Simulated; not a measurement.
# 1T-SbSeI monolayer in a perpendicular field, part 2 of 2

Aim: how the 1T-SbSeI monolayer screens a field along its normal, and what the field does to its bands. A positive field points along +c.

Plane-wave DFT, PBE-D3(BJ), built-in PAW (set soft_1); PAW set soft_1.

So far. Step 2 (Relaxation): The lattice constant a goes from 4.201 to 4.100 Å.

**3. Atoms held, field 0**

A sawtooth potential applies the field, turning back in the middle of the vacuum. With the dipole correction the typed value is the field outside the slab. The induced dipole is small, so the SCF threshold is tight.

The cell differs from the one that the last finished run ended in (c 37.000 → 21.609 Å).

Input file input.yaml:

```yaml
crystal:
  lattice:
    - [4.0996866406, 0.0, 0.0]
    - [-2.0498433203, 3.5504327783, 0.0]
    - [0.0, 0.0, 21.6086128625]
  atoms:
    - { symbol: I, position: [0.6666666667, 0.3333333333, 0.4165005897] }
    - { symbol: Sb, position: [0.0, 0.0, 0.5144257347] }
    - { symbol: Se, position: [0.3333333333, 0.6666666667, 0.5834994103] }
kpoints:
  mp_grid: { grid: [12, 12, 1] }
  band_path:
    path: [[0, 0, 0], [0.5, 0, 0], [0.33333333, 0.33333333, 0], [0, 0, 0]]
    npoints: 16
hamiltonian:
  xc: pbe
  dispersion: d3bj
  pseudopotentials: { kind: paw, paw: { folder: soft_1 } }
scf:
  occupations: { method: fermi_dirac, width: 0.02585 }
  convergence: { dr2_threshold: 1.0e-10 }
efield:
  axis: 3
  dipole_correction: true
  ramp_position: 0.97
  ramp_width: 0.06
  amplitude: 0
output:
  dos: { projected: true, e_range: [-6, 5] }
  write_potential: true
  write_density: true
  volumetric_format: npy
  elf: true
```

The run is started by

```sh
$ dft run input.yaml --threads 2 --pin off --max-ram 3072MiB --backend cpu --events-out ev --progress --plain --runs-dir out
```

Numbers of over 12 decimals in the logs are rounded to 6 here.

The log of the run:

```text
[...]
Crystal: 3 atoms, lattice volume = 314.528 Å³
Basis set: ecut = 420 eV, 6097 PW (Γ)
Bands: 29, of which v1, the nominal top of the filled ones, is band 24 counted from 1 (23 counted from 0)
Symmetry: 6 space group operations
[...]
k-points: 19 of 144 (time reversal used)
[...]
SCF iter   1: F=—  HF=-19468.664303 eV  |F-HF|=—  |Δ(HF+E_count)|=         —  Δρ=1.29e-2  dr2=1.31e0  ethr=2.78e-3  p=0.000 e·Å  D=5.44e-8 V/Å  ΔV_dip=-0.00 eV  dr2_dipole=8.90e-3  V_vac-E_F(+/−)=4.91/4.91 eV  ⟨swp⟩=1.0  Hψ=3803  notcnv=0
efield: sawtooth ramp at fractional position 0.9700 (set: `efield.ramp_position`, or a place that a band, a saddle search or an elastic batch's reference lends), width 0.0600; the density the first Hamiltonian is built on has a dipole p = 0.000 e·Å; the dipole correction subtracts the counter field D = 5.44e-8 V/Å, which shifts the + side's vacuum level by -0.00 eV against the − side's; the planar-averaged density in the ramp window peaks in size at 7.9e-6 e/Å³
[...]
SCF iter   2: F=—  HF=-19468.460180 eV  |F-HF|=—  |Δ(HF+E_count)|=   2.04e-1  Δρ=6.49e-3  dr2=6.83e-1  ethr=2.72e-3  p=-0.048 e·Å  D=-2.77e-2 V/Å  ΔV_dip=0.60 eV  dr2_dipole=1.29e-1  V_vac-E_F(+/−)=5.50/4.90 eV  ⟨swp⟩=3.2  Hψ=1414  notcnv=0  defer=15
[...]
SCF iter  11: F=-19468.382355 eV  HF=-19468.382355 eV  |F-HF|=1.16e-10  |Δ(HF+E_count)|=  7.28e-10  Δρ=2.08e-7  dr2=9.85e-11  ethr=1.00e-12  p=-0.003 e·Å  D=-1.97e-3 V/Å  ΔV_dip=0.04 eV  dr2_dipole=2.07e-12  V_vac-E_F(+/−)=4.89/4.85 eV  ⟨swp⟩=9.9  Hψ=2473  notcnv=0
SCF 1 converged in 11 iterations: F = -19468.382355 eV  dr2 = 9.85e-11
[...]
NSCF: frozen V_eff on 49 k-points
efield: sawtooth ramp at fractional position 0.9700 (kept from the solve that this one continues, or follows in the run), width 0.0600; the density the first Hamiltonian is built on has a dipole p = -0.003 e·Å; the dipole correction subtracts the counter field D = -1.97e-3 V/Å, which shifts the + side's vacuum level by +0.04 eV against the − side's; the planar-averaged density in the ramp window peaks in size at 7.9e-6 e/Å³
WARN: The output density's exchange-correlation potential varies sharply where the density is thin. Do not read a vacuum level from v_tot or v_xc, or from such a field of the output density. On a cell that repeats whose density bears no net charge and no dipole along the vacuum's axis use v_es (v_loc + v_h of the components); under efield.dipole_correction with no amplitude use v_es + v_field, which holds any externa [...]
SCF converged after 11 iterations
Free energy (F): -19468.382355 eV
[...]
Internal energy: -19468.382355 eV  (E = F + TS)
E sigma→0 (E₀):  -19468.382355 eV
Fermi energy:    -0.937435 eV
Dipole field:    D = -0.001968 V/Å  (p = -0.003420 e·Å, saw-weighted, corrected)
Work function:   Φ+ = 4.8876 eV   Φ− = 4.8451 eV
Levels:          The Fermi level and band energies are counted from a zero that moves with the ramp; work functions are not
[...]
--- Band table (eV; the first three rows and the last of 19) ---
  k-point 0: bands = [... 20 lower, -3.2517, -2.3942, -2.3942, -2.2112, -0.2939, 0.4640, 0.4640, 3.3454, ... 1 higher]
  k-point 1: bands = [... 20 lower, -3.3926, -2.7528, -2.3971, -1.8617, -0.0825, 0.5081, 0.5790, 3.4743, ... 1 higher]
  k-point 2: bands = [... 20 lower, -3.7047, -3.2737, -2.4505, -1.6664, 0.0286, 0.8527, 0.9930, 3.6592, ... 1 higher]
  k-point 18: bands = [... 20 lower, -5.2855, -3.3866, -3.3713, -2.2138, 1.2428, 1.2957, 1.9473, 5.4342, ... 1 higher]
```

It took 10 s on 2 threads of Intel Xeon Platinum 8559C (Emerald Rapids), shared host; peak memory 0.85 GiB; 20 s of CPU time.

This step gave:

```yaml
gap_on_the_k_mesh: 1.345 eV
dipole_along_the_normal: -0.003420 e·Å
gap_along_the_path: 1.320 eV
smallest_direct_gap_along_the_path: 1.670 eV
step_between_the_vacuum_levels: 0.04251 eV
ionisation_energy_upper_face: 5.565 eV
electron_affinity_upper_face: 4.244 eV
ionisation_energy_lower_face: 5.522 eV
gap_the_smaller_of_path_and_mesh: 1.320 eV
```

Running mean over a fixed 2.7 Å (it still follows the layers) of the planar mean; the ramp of the sawtooth is left out. The electron's electrostatic potential energy less the Fermi level by z:

```csv
z (Å),electron's electrostatic potential energy less the Fermi level (eV)
3,4.85
4,4.84
5,4.84
6,4.79
7,3.80
8,0.239
9,-2.39
10,-4.78
11,-4.87
12,-4.30
13,-0.284
14,2.91
15,4.67
16,4.88
17,4.89
18,4.89
```

The density of states has structure finer than the step of the table below, so its rows give means over 0.2 eV, whole bins alone (the curve runs from -6 to 2.63 eV). Peaks (eV: height): -5.01: 5.48, -3.63: 4.95, -2.44: 8.64, -2.39: 12.6, -1.23: 6.53, 2.19: 12.0, 2.49: 11.4.

Density of states against energy, zero at the Fermi level of the run, which the smearing sets inside the gap; means over each step:

```csv
energy (eV),density of states (states/eV a cell)
-5.4,0
-5.2,1.33
-5.0,2.90
-4.8,1.57
-4.6,2.02
-4.4,2.25
-4.2,2.05
-4.0,2.57
-3.8,3.15
-3.6,3.57
-3.4,2.27
-3.2,1.82
-3.0,1.45
-2.8,1.71
-2.6,3.92
-2.4,7.00
-2.2,2.69
-2.0,3.27
-1.8,2.53
-1.6,2.63
-1.4,1.73
-1.2,3.28
-1.0,1.96
-0.8,2.19
-0.6,0.0670
-0.4,0
-0.2,0
0.0,0
0.2,0
0.4,0
0.6,0.0153
0.8,0.341
1.0,0.977
1.2,1.42
1.4,3.31
1.6,2.47
1.8,2.59
2.0,3.11
2.2,6.93
2.4,4.49
```

Projected DOS per atom over height of the atomic layer and energy from the Fermi level. Layers: I Sb Se from below.

Ten even steps from '0' (0.00 states/eV) to '9' (2.65 states/eV), each cell a mean:
```
295
184
152
141
010
000
000
000
102
313
412
702
906
614
212
333
433
222
222
232
000
000
```
Columns: height of the atomic layer (Å) from 9 to 12.6 (not evenly spaced); rows upwards: energy from the Fermi level (eV) from -5.96 to 2.59.

The electronic bands at the labelled points (eV, zero at the Fermi level of the run, which the smearing sets inside the gap):

```csv
point,band 21,band 22,band 23,band 24,band 25,band 26,band 27,band 28
Γ,-2.31,-1.46,-1.46,-1.27,0.64,1.40,1.40,4.28
halfway,-3.10,-2.40,-1.62,-1.03,1.16,2.08,2.37,4.55
M,-3.62,-2.49,-1.87,-1.75,1.27,2.39,2.46,4.00
halfway,-3.79,-2.41,-2.38,-1.30,1.94,2.19,2.55,4.75
K,-4.35,-2.45,-2.43,-1.28,2.18,2.23,2.88,6.37
halfway,-2.97,-2.47,-2.00,-0.81,1.49,2.08,2.34,4.87
Γ,-2.31,-1.46,-1.46,-1.27,0.64,1.40,1.40,4.28
```

Valence density in the ca plane at fractional y = 0.000, with atoms of Sb within 0.2 Å of it. It is the smooth field of the valence electrons, not physical close to the nuclei.

Ten steps, logarithmic in the rise over the least value, from '0' (0 e/Å³) to '9' (14 e/Å³), each cell a mean:
```
00000000000000001258985210000000000000000000
00000000000000011236653210000000000000000000
00000000000001111123322111000000000000000000
00000000000011221111111111100000000000000000
00000000000012222110111221100000000000000000
00000000000112222110111222100000000000000000
00000000000012221111111221100000000000000000
00000000000011111112222111000000000000000000
00000000000000111234442110000000000000000000
00000000000000001247874210000000000000000000
00000000000000001369985210000000000000000000
```
Columns run along c (16.0 Å, from fractional 0.18 to 0.92 of the cell), rows up along a (4.1 Å). Atoms in or near the plane, at fractional coordinates: Sb at (0.51, 0.00).

ELF in the ca plane at fractional y = 0.000, with atoms of Sb within 0.2 Å of it. It is the smooth field of the valence electrons, not physical close to the nuclei.

Values, 6 rows by 16 columns, each cell a mean:
```
0.00 0.00 0.00 0.01 0.06 0.12 0.38 0.19 0.31 0.08 0.01 0.00 0.00 0.00 0.00 0.00
0.00 0.00 0.01 0.10 0.44 0.49 0.33 0.38 0.41 0.35 0.11 0.01 0.00 0.00 0.00 0.00
0.00 0.00 0.02 0.26 0.71 0.73 0.34 0.19 0.59 0.66 0.30 0.03 0.00 0.00 0.00 0.00
0.00 0.00 0.01 0.23 0.68 0.71 0.32 0.24 0.56 0.61 0.26 0.02 0.00 0.00 0.00 0.00
0.00 0.00 0.00 0.06 0.30 0.35 0.36 0.38 0.36 0.24 0.06 0.00 0.00 0.00 0.00 0.00
0.00 0.00 0.00 0.01 0.03 0.09 0.37 0.13 0.30 0.06 0.01 0.00 0.00 0.00 0.00 0.00
```
Columns run along c (16.0 Å, from fractional 0.18 to 0.92 of the cell), rows up along a (4.1 Å). Atoms in or near the plane, at fractional coordinates: Sb at (0.51, 0.00).

Electrostatic potential energy in the ca plane at fractional y = 0.000, with atoms of Sb within 0.2 Å of it. With pseudopotentials it is smooth inside the atoms' cores, unlike the true potential.

Ten even steps from '0' (-34 eV) to '9' (4 eV), each cell a mean:
```
99999999999999998500001689999999999999999999
99999999999999998730004789999999999999999999
99999999999999999875457899999999999999999999
99999999999998889988888889999999999999999999
99999999999998788999998888999999999999999999
99999999999988788999998888999999999999999999
99999999999998888998888888999999999999999999
99999999999999999887678899999999999999999999
99999999999999999852126899999999999999999999
99999999999999998610002689999999999999999999
99999999999999998500000589999999999999999999
```
Columns run along c (16.0 Å, from fractional 0.18 to 0.92 of the cell; values clipped at the 3rd and 97th percentile), rows up along a (4.1 Å). Atoms in or near the plane, at fractional coordinates: Sb at (0.51, 0.00).

The gap is 1.32 eV, with the valence edge 5.56 eV and the conduction edge 4.24 eV under the upper vacuum level. Spin-orbit coupling, left out in this run, matters for the bands of elements this heavy.

**4. Single point, field 0.1 V/Å**

Edit input.yaml of step 3 so:

```diff
@@ -24,7 +24,6 @@
   dipole_correction: true
-  ramp_position: 0.97
-  ramp_width: 0.06
-  amplitude: 0
+  ramp_position: 0.9306
+  ramp_width: 0.1388
+  amplitude: 0.1
 output:
-  dos: { projected: true, e_range: [-6, 5] }
   write_potential: true
@@ -32,2 +31 @@
   volumetric_format: npy
-  elf: true
```

The log of the run:

```text
[...]
Crystal: 3 atoms, lattice volume = 314.528 Å³
Basis set: ecut = 420 eV, 6097 PW (Γ)
Bands: 29, of which v1, the nominal top of the filled ones, is band 24 counted from 1 (23 counted from 0)
Symmetry: 6 space group operations
[...]
k-points: 19 of 144 (time reversal used)
[...]
k-point 0: bands = [... 20 lower, -3.2521, -2.4047, -2.4047, -2.2031, -0.3027, 0.4613, 0.4613, 3.1643, ... 1 higher]
  k-point 1: bands = [... 20 lower, -3.3935, -2.7624, -2.4072, -1.8589, -0.0879, 0.5032, 0.5764, 3.2648, ... 1 higher]
  k-point 2: bands = [... 20 lower, -3.7062, -3.2795, -2.4600, -1.6678, 0.0265, 0.8502, 0.9877, 3.4839, ... 1 higher]
  k-point 18: bands = [... 20 lower, -5.2897, -3.3986, -3.3740, -2.2199, 1.2403, 1.2948, 1.9446, 5.4660, ... 1 higher]
[key lines of the parts left out:]
SCF converged after 11 iterations
Free energy (F): -19468.384336 eV
Fermi energy:    -0.942369 eV
Dipole field:    D = 0.024759 V/Å  (p = 0.043036 e·Å, saw-weighted, corrected)
```

Elapsed: 9.9 s, on 2 threads; peak memory 0.73 GiB; 19 s of CPU time.

The dipole is 0.0430 e·Å, 0.0465 e·Å from its value without field, and the gap 1.313 eV.

**5. Single point, field -0.1 V/Å**

Edit input.yaml of step 4 so:

```diff
@@ -26,3 +26,3 @@
   ramp_width: 0.1388
-  amplitude: 0.1
+  amplitude: -0.1
 output:
```

The log of the run:

```text
[...]
Crystal: 3 atoms, lattice volume = 314.528 Å³
Basis set: ecut = 420 eV, 6097 PW (Γ)
Bands: 29, of which v1, the nominal top of the filled ones, is band 24 counted from 1 (23 counted from 0)
Symmetry: 6 space group operations
[...]
k-points: 19 of 144 (time reversal used)
[...]
k-point 0: bands = [... 20 lower, -3.2523, -2.3846, -2.3846, -2.2202, -0.2861, 0.4657, 0.4657, 3.2173, ... 1 higher]
  k-point 1: bands = [... 20 lower, -3.3927, -2.7441, -2.3880, -1.8656, -0.0781, 0.5118, 0.5806, 3.3178, ... 1 higher]
  k-point 2: bands = [... 20 lower, -3.7042, -3.2687, -2.4419, -1.6659, 0.0296, 0.8543, 0.9971, 3.5260, ... 1 higher]
  k-point 18: bands = [... 20 lower, -5.2823, -3.3756, -3.3695, -2.2086, 1.2442, 1.2954, 1.9491, 5.3962, ... 1 higher]
[key lines of the parts left out:]
SCF converged after 11 iterations
Free energy (F): -19468.385020 eV
Fermi energy:    -0.933514 eV
Dipole field:    D = -0.028705 V/Å  (p = -0.049894 e·Å, saw-weighted, corrected)
```

Run time: 9.9 s. Hardware: 2 threads; peak memory 0.72 GiB; 19 s of CPU time.

The dipole is -0.0499 e·Å, -0.0465 e·Å from its value without field, and the gap 1.327 eV.

**6. Response, atoms held**

This step: plane-wave DFT, PBE-D3(BJ), built-in PAW (set soft_1); response to a field along the normal, atoms held; PAW set soft_1.

The dipoles give the slope, and the difference of two potentials shows where the field is screened.

This step gave:

| Quantity | Value |
| --- | --- |
| equivalent conductor thickness p/(ε₀AE) | 5.776 Å |
| distance between the outer atoms | 3.609 Å |

Table of dipole of the cell by applied field:

```csv
applied field (V/Å),dipole of the cell (e·Å)
-0.1000,-0.0499
0.0000,-0.00342
0.1000,0.0430
```

Local field over the applied field, running mean. From the potentials at -0.1 and 0.1 V/Å; running mean over 2.5 Å. Table of local field over applied field by z:

```csv
z (Å),local field over applied field
4.5,0.999
5.0,0.995
5.5,0.986
6.0,0.961
6.5,0.899
7.0,0.780
7.5,0.617
8.0,0.438
8.5,0.268
9.0,0.136
9.5,0.0658
10.0,0.0417
10.5,0.0290
11.0,0.0243
11.5,0.0338
12.0,0.0626
12.5,0.138
13.0,0.278
13.5,0.451
14.0,0.626
14.5,0.784
15.0,0.898
15.5,0.959
16.0,0.985
16.5,0.995
17.0,0.998
17.5,0.999
```

Electrons, planar mean, per unit field. Induced electron density against z:

```csv
z (Å),induced electron density (e/Å³ per V/Å)
4.03,1.8e-6
4.47,5.2e-6
4.75,1.0e-5
5.19,2.9e-5
5.47,5.6e-5
5.91,1.5e-4
6.19,2.7e-4
6.63,6.5e-4
6.91,0.00113
7.35,0.00228
7.64,0.00316
8.07,0.00336
8.36,0.00218
8.79,0.00112
9.22,2.9e-4
9.51,1.8e-4
9.94,-2.5e-4
10.23,-3.5e-4
10.66,-8.4e-5
10.95,3.4e-4
11.38,7.2e-4
11.67,1.8e-4
12.10,-8.5e-4
12.39,-8.5e-4
12.82,-0.00137
13.25,-0.00257
13.54,-0.00333
13.97,-0.00271
14.26,-0.00188
14.69,-9.2e-4
14.98,-5.4e-4
15.41,-2.3e-4
15.70,-1.3e-4
16.13,-5.1e-5
16.42,-2.7e-5
16.85,-1.0e-5
17.14,-5.2e-6
17.57,-1.9e-6
```

The smaller of the gaps on the path and on the k-mesh, counted as 0 under 0.03 eV. The gap by applied field:

```csv
applied field (V/Å),gap (eV)
-0.1000,1.33
0.0000,1.32
0.1000,1.31
```

By hand: between -0.1 and 0.1 V/Å the dipole changes by 0.09293 e·Å, a slope of 0.4647 e·Å²/V. A perfect conductor of thickness t has p = ε₀AEt, so t = 180.95 × 0.4647 / 14.556 = 5.78 Å (e/ε₀ = 180.95 V·Å, A in Å²).

The induced dipole is that of a conductor 5.78 Å thick.

**7. Results**

* gap without field: 1.32 eV
* ionisation energy, upper face: 5.56 eV
* electron affinity, upper face: 4.24 eV
* step between the vacuum levels: 0.0425 eV
* equivalent conductor thickness, atoms held: 5.78 Å

**Reading.** The induced dipole equals that of a perfect conductor 5.78 Å thick, while the outer atoms lie 3.61 Å apart; an out-of-plane ε follows only once a thickness t is chosen, by 1 − 1/ε = 5.78 Å / t. The two faces differ: the vacuum level above lies 0.04 eV higher than the one below. The gap stays within 0.01 eV of 1.32 eV over the fields run, up to 0.1 V/Å in size. Semilocal functionals give gaps that are too small, and excitons are not included. Spin-orbit coupling is left out, which matters for the bands of elements this heavy.

[Logs are printed without paths, hosts, clocks, repeated set-up lines and the standing remarks that a program may print on its own settings, such as how far it seeks lower states.]

[Hosts, paths, dates, database ids (printed as entryN), source tags and the programs' standing remarks are cut or masked in the printed files.]

[Maps of the electrostatic potential energy from the program leave out the sawtooth potential of an applied field or a dipole correction, so their vacuum need not be flat; planar profiles and work functions include it.]

[The density of states shown here was stored with 400 of the rows of the run's finer table, so its peaks can read low, often by over a quarter, or be missed, and its means over a window can be off by a tenth or more.]
